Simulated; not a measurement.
# Simulated STM of Zr2CF2 MXene, 2 layers, AB, part 2 of 2

Wanted: filled- and empty-state images of Zr2CF2 MXene, 2 layers, AB.

Plane-wave DFT, PBE-D4, built-in PAW (the session's first sound run).

So far. Step 2 (Relaxation): The lattice constant a goes from 3.289 to 3.287 Å. Step 3 (Band densities for the images): Over the biases and setpoints the corrugation runs from 0.011 to 0.42 Å.

## (5) Varying the input: efield.amplitude = 0.02

Another changed input: it repeats the earlier run that gave the images with efield.amplitude to 0.02; its output block differs too.

Input file input.yaml:

```yaml
crystal:
  lattice:
    - [3.2867391482, 0.0, 0.0]
    - [-1.6433695741, 2.8463995979, 0.0]
    - [0.0, 0.0, 30.2449693804]
  atoms:
    - { symbol: F, position: [0.3333333333, 0.6666666667, 0.2810384726] }
    - { symbol: Zr, position: [0.6666666667, 0.3333333333, 0.3251618679] }
    - { symbol: C, position: [0.0, 0.0, 0.3658453354] }
    - { symbol: Zr, position: [0.3333333333, 0.6666666667, 0.4065582116] }
    - { symbol: F, position: [0.6666666667, 0.3333333333, 0.4506051451] }
    - { symbol: F, position: [0.6666666667, 0.3333333333, 0.5493948549] }
    - { symbol: Zr, position: [0.0, 0.0, 0.5934417884] }
    - { symbol: C, position: [0.3333333333, 0.6666666667, 0.6341546646] }
    - { symbol: Zr, position: [0.6666666667, 0.3333333333, 0.6748381321] }
    - { symbol: F, position: [0.0, 0.0, 0.7189615274] }
kpoints:
  mp_grid: { grid: [24, 24, 1] }
hamiltonian:
  xc: pbe
  dispersion: d4
scf:
  occupations: { method: fermi_dirac, width: 0.05 }
  convergence: { dr2_threshold: 1.0e-09 }
  n_extra_bands: 18
efield:
  axis: 3
  dipole_correction: true
  ramp_position: 0.97
  ramp_width: 0.06
  amplitude: 0.02
output:
  band_densities: [{ e_range: [-1.5, 0] }, { e_range: [0, 1.5] }]
  write_potential: true
  write_density: true
  volumetric_format: npy
basis:
  ecutwfc: "600 eV"
```

Started as:

```console
$ dft run input.yaml --threads 2 --pin off --max-ram 3072MiB --backend cpu --events-out ev --progress --plain --runs-dir out
```

Wall time 4.4 min (2 threads of Arm Neoverse N1, shared host); peak memory 2 GiB; 8.8 min of CPU time.

This step gave:

```
energy at zero smearing  : -20483.6211 eV
dipole along the normal  : 0.01388 e·Å
decay constant at -1.5 V : 1.320 Å⁻¹
decay constant at +1.5 V : 1.039 Å⁻¹
```

Tip height over the top atom over a1 and a2. Constant current at the density 1.130e-06 e/Å^3, sample bias -1.5 V.

Ten even steps from '0' (2.82 Å) to '9' (3.19 Å):
```
999987765432111234567789999
999887654322112234567889999
998876543321112334567889999
888765543211112345567888999
877655432211122345567788888
776554322111122345567777877
665443221111122344566677776
554332211111122334556666666
443322111011122334455555555
332211111111112233444444444
222111111111112223333333333
211111111111111222222222222
111112222211111111122221111
112222222222111111111111111
222333333322211110000001111
233344443332211100000001112
344455544433211000000001123
455555555443211000000011234
566666665543221000000122345
677777766543221000001223456
778887766543221000012234566
888888776543221000122345677
899988776543211111123456778
999998876543211111234567889
999998776543211112345677899
999998766543211123456678999
999988765432211223456788999
```
Columns: a1 from 0 to 0.963; rows upwards: a2 from 0 to 0.963.

Tip height over the top atom over a1 and a2. Constant current at the density 5.432e-06 e/Å^3, sample bias +1.5 V.

Ten even steps from '0' (2.78 Å) to '9' (3.17 Å):
```
999988765543333345567889999
999887765443333445677889999
998877655433333455677889999
988776654433334456677889999
887766544333334456677888888
777665443333334456677788888
766554433333334455667777777
655544333333334455566666666
554443333333334445555666655
444333333333333444455555554
333333333333333334444444444
333333333333333333333333333
333333333333333322222222223
333344444433332222111112222
334444444443332211111111223
344555555443322110000011223
455566655544322100000012234
556666665544321100000112344
667777766554321100001123455
777777776554321100011234556
788888776654321100112345667
888888876654321111123456678
999998876654322112234566788
999998876654322222345667889
999998876554322223455678899
999998876544332334456788999
999998776543333334567789999
```
Columns: a1 from 0 to 0.963; rows upwards: a2 from 0 to 0.963.

```
                                    quantity  this run  earlier run  difference
               dipole along the normal (e·Å)   0.01388     -8.47e-7       0.014
              decay constant at -1.5 V (Å⁻¹)     1.320        1.309       0.011
corrugation at -1.5 V, setpoint from 3 Å (Å)    0.3677       0.3680     -2.6e-4
              decay constant at +1.5 V (Å⁻¹)     1.039        1.027       0.012
corrugation at +1.5 V, setpoint from 3 Å (Å)    0.3946       0.3940      6.3e-4
```

The applied field differs between the two, so the dipoles differ in any case.

Besides the dipole, what moves beyond 0.01 in its unit (for the dipole 0.5 % and 5e-5 e·Å, for corrugations under 0.1 Å a tenth of their size): decay constant at +1.5 V (+0.0124 Å⁻¹) and decay constant at -1.5 V (+0.011 Å⁻¹).

## (6) Summary of results

| Item | Value |
| --- | --- |
| work function | 3.96 eV |
| filled states, sample bias -1 V, setpoint the mean density at 3 Å | corrugation 0.36 Å, highest over F |
| filled states, sample bias -1 V, setpoint the mean density at 4.5 Å | corrugation 0.13 Å, highest over F |
| filled states, sample bias -1.5 V, setpoint the mean density at 3 Å | corrugation 0.37 Å, highest over F |
| filled states, sample bias -1.5 V, setpoint the mean density at 4.5 Å | corrugation 0.14 Å, highest over F |
| filled states, sample bias -2.5 V, setpoint the mean density at 3 Å | corrugation 0.36 Å, highest over F |
| filled states, sample bias -2.5 V, setpoint the mean density at 4.5 Å | corrugation 0.15 Å, highest over F |
| empty states, sample bias +1 V, setpoint the mean density at 3 Å | corrugation 0.42 Å, highest over F |
| empty states, sample bias +1 V, setpoint the mean density at 4.5 Å | corrugation 0.090 Å, highest over F |
| empty states, sample bias +1.5 V, setpoint the mean density at 3 Å | corrugation 0.39 Å, highest over F |
| empty states, sample bias +1.5 V, setpoint the mean density at 4.5 Å | corrugation 0.091 Å, highest over F |
| empty states, sample bias +2.5 V, setpoint the mean density at 3 Å | corrugation 0.017 Å, highest over Zr |
| empty states, sample bias +2.5 V, setpoint the mean density at 4.5 Å | corrugation 0.011 Å, highest over Zr |

In words: The bright spots lie over F in the filled states and over F or, by bias and height, over Zr in the empty states, with corrugations from 0.011 to 0.42 Å. Between 3 and 5 Å the density falls as exp(−2κz) with κ from 0.74 to 1.33 Å⁻¹, so the current drops by a factor of 4.4 to 14 per ångström. The Tersoff-Hamann model takes an s-wave tip and leaves out forces between tip and sample. The main runs have no spin polarisation; a magnetic state could lie lower and would change these results. Spin-orbit coupling is left out. The MXene's terminations sit over the metal atoms of its far layer; the site over carbon or nitrogen, which some compounds prefer, was not run.

[Logs are printed without paths, hosts, clocks, repeated set-up lines and the standing remarks that a program may print on its own settings, such as how far it seeks lower states.]

[Hosts, paths, dates, database ids (printed as entryN), source tags and the programs' standing remarks are cut or masked in the printed files.]
